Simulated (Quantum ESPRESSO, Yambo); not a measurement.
# HfS2 (1T monolayer): G0W0 with Yambo, start to end, part 3 of 3

Wanted: ground state, empty states, screening and self-energy for HfS2 (1T monolayer).

Quantum ESPRESSO 7.5 and Yambo 5.3.0; PBE and many-body steps on it, plane waves. Known limits of the many-body steps: not at the basis limit; no spin-orbit coupling.

So far. Step 4 (Bands along the symmetry lines): The gap is 1.346 eV, −0.019 eV from the run before at this level. Step 5 (Empty states on the mesh, 6×6×1 mesh, 81 bands): On this mesh the gap is 1.346 eV.

## (7) Screening and self-energy, 6×6×1 mesh, 81 bands, screening to 95.2 eV

G0W0 replaces the xc potential by the self-energy, built once from these orbitals. Only a window of levels is corrected, while the sums run over the empty bands that the input names.

This step: G0W0 on PBE, plane waves, norm-conserving pseudopotentials.

File gw1.in:

```
HF_and_locXC
gw0
dyson
ppa
em1d
rim_cut
rim_w
RandQpts= 3000000
RandGvec= 100 RL
CUTGeo= "slab z"
RandGvecW= 9 RL
EXXRLvcs= 50 Ry
VXCRLvcs= 200 Ry
Chimod= "HARTREE"
% BndsRnXp
 1 | 81 |
%
NGsBlkXp= 7 Ry
% LongDrXp
 1 | 1 | 0 |
%
% GbndRnge
 1 | 81 |
%
DysSolver= "n"
ExtendOut
PPAPntXp= 27.21138 eV
% QPkrange
 1 | 1 | 11 | 14 |
 4 | 4 | 11 | 14 |
%
```

Run with:

```
$ OMP_NUM_THREADS=2 mpirun -n 4 yambo -F gw1.in -J gw1 -C gw1 > gw1.log
```

What it wrote:

```text
 Yambo, version 5.3.0

 [02] CORE Variables Setup
 =========================

  [... cell, symmetries and grids as in the set-up ...]

  [02.05] Energies & Occupations
  ==============================

  [X] === General ===
  [X] Electronic Temperature                        :  0.000000  0.000000 [eV K]
  [X] Bosonic    Temperature                        :  0.000000  0.000000 [eV K]
  [X] Finite Temperature mode                       : no
  [X] El. density                                   :  0.12974E+24 [cm-3]
  [X] Fermi Level                                   : -1.511710 [eV]

  [X] === Gaps and Widths ===
  [X] Conduction Band Min                           :  1.346207 [eV]
  [X] Valence Band Max                              :  0.000000 [eV]
  [X] Filled Bands                                  :  12
  [X] Empty Bands                                   :   13   81
  [X] Direct Gap                                    :  2.102970 [eV]
  [X] Direct Gap localized at k                     :  1
  [X] Indirect Gap                                  :  1.346207 [eV]
  [X] Indirect Gap between kpts                     :   1   4
  [X] Last valence band width                       :  1.718068 [eV]
  [X] 1st conduction band width                     :  1.458940 [eV]

 [03] Transferred momenta grid and indexing
 ==========================================

 IBZ Q-points                                      :   7
 BZ  Q-points                                      :   36

 K/Q-points units:
 rlu = crystal or reduced units; cc = cartesian coordinates; iku = interal k-units

 Q [1]          [rlu]:  0.000000  0.000000  0.000000
 Q [2]          [rlu]: -0.14151E-18  0.16667       0.0000
 Q [3]          [rlu]: -0.28301E-18  0.33333       0.0000
 Q [4]          [rlu]:  0.42452E-18 -0.50000       0.0000
 Q [5]          [rlu]:  0.166667  0.166667  0.000000
 Q [6]          [rlu]:  0.166667  0.333333  0.000000
 Q [7]          [rlu]:  0.333333  0.333333  0.000000

 [04] Coloumb potential Random Integration (RIM)
 ===============================================

 Performing RIM of v_slab

  [04.01] RIM initialization
  ==========================

  * Diagonal components only detected *

  8 x (sBL volume)        :  0.044156 [a.u.]
  sBZ random points       :  3000000
  Points outside the sBZ  :  24000829
  RL volume               :  0.198702 [a.u.]
  Integrated volume       :  0.198695 [a.u.]

  [04.02] RIM integrals
  =====================

  Gamma point sphere radius             :  0.041121 [a.u.]
  Points outside the sphere             :  2398884
  [Int_sBZ(q=0) 1/q^2]*(Vol_sBZ)^(-1/3) =:  7.558993
                                 should be <:  7.795600

  Summary of Coulomb integrals for non-metallic bands |Q|[au] RIM/Bare

  Q [1] 0.100000E-4 0.969649 * Q [2] 0.175127 1.032482
  Q [5] 0.303329 1.033839 * Q [3] 0.350254 1.028961
  Q [6] 0.463343 1.019135 * Q [4] 0.525382 1.015247
  Q [7] 0.606659 1.011640
  Non-periodic chartesian directions : none
  Optical renormalization            :  30.23562 [au]
  Polarizability dimension           : length

 [05] Coloumb potential CutOffslab
 =================================

 Cut directionsZ
 Slab Cutoff:Z
 Symmetry test passed : yes

 [06] Dipoles
 ============

  [06.01] Setup: observables and procedures
  =========================================

  [WARNING] [x,Vnl] slows the Dipoles computation. To neglect it rename the ns.kb_pp file

 [07] Dynamic Dielectric Matrix (PPA)
 ====================================

 [WR./gw1//ndb.pp]---------------------------------------------------------------
  Brillouin Zone Q/K grids (IBZ/BZ)                :    7   36    7   36
  RL vectors                                       :   9475 [WF]
  Coulomb cutoff potential                         : slab z
  Electronic Temperature                           :  0.000000 [K]
  Bosonic    Temperature                           :  0.000000 [K]
  PPA    diel. fun.  energies                      : Perdew, Burke & Ernzerhof(X)+Perdew, Burke & Ernzerhof(C)
  wavefunctions                                    : Perdew, Burke & Ernzerhof(X)+Perdew, Burke & Ernzerhof(C)
  Global Gauge                                     : length
  X matrix size                                    :   379
  X band range                                     :    1   81
  X e/h energy range                               : -1.000000 -1.000000 [eV]
  X Time ordering                                  : R
  X Hxc Kernel                                     : HARTREE
  X Drude frequency                                :  0.000000  0.000000
  X poles                                          :  100.0000 [o/o]
  RL vectors in the sum                            :   9475
  [r,Vnl] included                                 : yes
  Field direction                                  :  0.707107E-5  0.707107E-5   0.00000
  BZ energy Double Grid                            : no
  BZ energy DbGd points                            : 0
  BZ Q point size factor                           : -1.000000
  X Optical Averaged directions                    : none

 [08] Local Exchange-Correlation + Non-Local Fock
 ================================================

 [VXC] Plane waves :   59669
 [EXS] Plane waves :   7491

 QP @ state[ 1 ] K range:  1  1
 QP @ state[ 1 ] b range:  11  14
 QP @ state[ 2 ] K range:   4   4
 QP @ state[ 2 ] b range:  11  14

 [xc] Functional : Perdew, Burke & Ernzerhof(X)+Perdew, Burke & Ernzerhof(C)
 [xc] LIBXC used to calculate xc functional
  PP Number of Atomic Species                      :  2
  NLCC RL compoments                               :   59669
  PP Number of Atomic Species                      :  2
  NLCC RL compoments                               :   59669

 [xc] E_xc :  -10.51335 [Ha]
      E_xc :  -21.02670 [Ry]

  Local XC kind (lXC) : Perdew, Burke & Ernzerhof(X)+Perdew, Burke & Ernzerhof(C)
  Non-Local XC kind (nlXC) : Hartree-Fock

  Corrections @ K [1] :  [eV]
 <11|nlXC|11> = -16.01754 -0.81384E-17 <11|lXC|11> = -13.58852  0.94408E-16
 <12|nlXC|12> = -16.01755 -0.33166E-17 <12|lXC|12> = -13.58853 -0.18882E-15
 <13|nlXC|13> = -7.916906  0.33533E-17 <13|lXC|13> = -13.30466  0.18882E-15
 <14|nlXC|14> = -7.916892  0.28344E-18 <14|lXC|14> = -13.30465 -0.56896E-33

  Corrections @ K [4] :  [eV]
 <11|nlXC|11> = -15.80817  0.80770E-17 <11|lXC|11> = -12.60520  0.13074E-29
 <12|nlXC|12> = -16.18648  0.60176E-17 <12|lXC|12> = -13.17700  0.39257E-31
 <13|nlXC|13> = -7.892181 -0.18413E-18 <13|lXC|13> = -12.36420  0.25344E-31
 <14|nlXC|14> = -7.924339 -0.76821E-18 <14|lXC|14> = -14.58429 -0.12766E-32

 [09] Dyson equation: Newton solver
 ==================================

  [09.01] RIM-W interpolation
  ===========================

  [WARNING] RIM-W works only for 2D semiconductors with slab cutoff
  Found compatible q grid: 2D
  q_min[ 1 ]:  0.16667      0.38424E-11   0.0000     [rlu]
   0.166667  0.083333  0.000000 [iku]
  q_min[ 2 ]:  0.60819E-11  0.16667       0.0000     [rlu]
   0.60819E-11  0.16667       0.0000     [iku]
  G-vectors :   9
  G-vectors loaded:   63
  Number of interpolated frequencies:  2

  Evaluating coefficients q = 0
  Evaluating coefficients q = 0

  [09.02] RIM-W integrals
  =======================

  8 x (sBL volume)        :  0.044156 [a.u.]
  sBZ random points       :  3000000
  Points outside the sBZ  :  24000829
  RL volume               :  0.198702 [a.u.]
  Integrated volume       :  0.198695 [a.u.]

  [09.03] RIM integrals
  =====================

  Comparison between head Wc = W - v averages: < Wc > [au] RIM-W/RIM

   < -Wc [Q = 1] > 0.315381E-1 0.364682E-4 * < -Wc [Q = 2] > 0.004659 0.004473
   < -Wc [Q = 3] > 0.838633E-3 0.821850E-3 * < -Wc [Q = 4] > 0.287502E-3 0.284560E-3
   < -Wc [Q = 5] > 0.001221 0.001191 * < -Wc [Q = 6] > 0.403829E-3 0.399152E-3
   < -Wc [Q = 7] > 0.194638E-3 0.193321E-3

  Comparison between head Wc = W - v averages: < Wc > [au] RIM-W/RIM

   < -Wc [G = 1,G`=0] > 0.315381E-1 0.364682E-4 * < -Wc [G = 2,G`=0] >-0.002123 0.000000
   < -Wc [G = 3,G`=0] >-0.002123 0.000000 * < -Wc [G = 4,G`=0] > 0.514304E-4  0.00000
   < -Wc [G = 5,G`=0] > 0.514102E-4  0.00000 * < -Wc [G = 6,G`=0] > 0.113069E-3  0.00000
   < -Wc [G = 7,G`=0] > 0.113105E-3  0.00000 * < -Wc [G = 8,G`=0] >-0.330600E-4  0.00000
   < -Wc [G = 9,G`=0] >-0.330664E-4  0.00000

 [10] G0W0 (W PPA)
 =================

 [  GW  ] Bands range     :    1   81
 [GW/PPA] G damping       :  0.100000 [eV]

 QP @ state[ 1 ] K range:  1  1
 QP @ state[ 1 ] b range:  11  14
 QP @ state[ 2 ] K range:   4   4
 QP @ state[ 2 ] b range:  11  14

  Sc/G bands                                       :    1   81
  Sc/G damping                                     :  0.100000 ev
  Sc bands terminator                              : no
  Sx RL components                                 :   7491

  QP @ state[ 1 ] K range                          :  1  1
  QP @ state[ 1 ] b range                          :  11  14
  QP @ state[ 2 ] K range                          :   4   4
  QP @ state[ 2 ] b range                          :  11  14
  GF energies kind                                 : Perdew, Burke & Ernzerhof(X)+Perdew, Burke & Ernzerhof(C)
  GF WF`s kind                                     : Perdew, Burke & Ernzerhof(X)+Perdew, Burke & Ernzerhof(C)
  Xs energies kind                                 : Perdew, Burke & Ernzerhof(X)+Perdew, Burke & Ernzerhof(C)
  Xs WF`s kind                                     : Perdew, Burke & Ernzerhof(X)+Perdew, Burke & Ernzerhof(C)

 [14] Game Over & Game summary
```

Numbers from this step:

- G0W0 gap on the points computed: 3.006 eV
- starting gap on the mesh: 1.346 eV
- k of the valence top: 0, 0, 0
- k of the conduction bottom: 0, -0.5, 0
- least direct G0W0 gap on the computed points: 4.026 eV
- Z at the valence top: 0.7612
- Z at the conduction bottom: 0.7758

The gap on the mesh goes from 1.35 eV to 3.01 eV, a correction of +1.66 eV.

Limits: finite bands, cutoff and mesh; no spin-orbit coupling. v1 is the top filled band, c1 the lowest empty one. Levels before and after the correction, in eV, zero at the valence-band top of each column:

```csv
,conduction bottom,valence top
Kohn-Sham,1.35,0.00
G0W0,3.01,0.00
```

```csv
,level,energy (eV)
Kohn-Sham,Γ v2-v1,0.000
Kohn-Sham,Γ c1-c2,2.103
Kohn-Sham,(0 -0.5 0) v2,-1.228
Kohn-Sham,(0 -0.5 0) v1,-1.046
Kohn-Sham,(0 -0.5 0) c1,1.346
Kohn-Sham,(0 -0.5 0) c2,4.109
G0W0,Γ v2-v1,0.000
G0W0,Γ c1-c2,4.026
G0W0,(0 -0.5 0) v2,-1.421
G0W0,(0 -0.5 0) v1,-1.172
G0W0,(0 -0.5 0) c1,3.006
G0W0,(0 -0.5 0) c2,6.320
```

## (8) Where the time went

Times are wall times on the hardware named with each run, good to a factor of about two.

```csv
step,time,memory (GiB)
relaxation,99 s,1.2
ground state,6.7 s,0.65
bands along the symmetry lines,3.9 s,0.59
empty states on the mesh,6.7 s,0.6
```

## (9) Results

```
PBE gap              : 1.35 eV, indirect
G0W0 gap on the mesh : 3.01 eV
GW settings          : 6×6×1 mesh, 81 bands, screening to 95.2 eV, Godby-Needs plasmon pole
known limits         : not at the basis limit; no spin-orbit coupling
```

**Reading.** G0W0 moves the gap on the mesh from 1.35 eV to 3.01 eV (+1.66 eV), with Z of 0.76 and 0.78 at the edges. Only 2 of the mesh's irreducible points were corrected, so a valley elsewhere could overtake. Bands and cutoff are finite, so the gap is not at the basis limit. The miss can reach some tenths of an eV and take either sign; the mesh is an error of its own. In the G0W0 run levels were corrected at 2 k points alone, so a gap called «on the mesh» is the least over those, and an edge elsewhere would be missed. The many-body steps are scalar-relativistic: spin-orbit coupling is not in them.

[Paths, hosts, dates, memory and timing lines, banners, echoed tables and standing remarks are left out of the program output.]

[Logs are printed without paths, hosts, clocks, repeated set-up lines and the standing remarks that a program may print on its own settings, such as how far it seeks lower states.]

[Runs of the session that timed out or met a known fault of the program may be left out.]

[Hosts, paths, dates, database ids (printed as entryN), source tags and the programs' standing remarks are cut or masked in the printed files.]
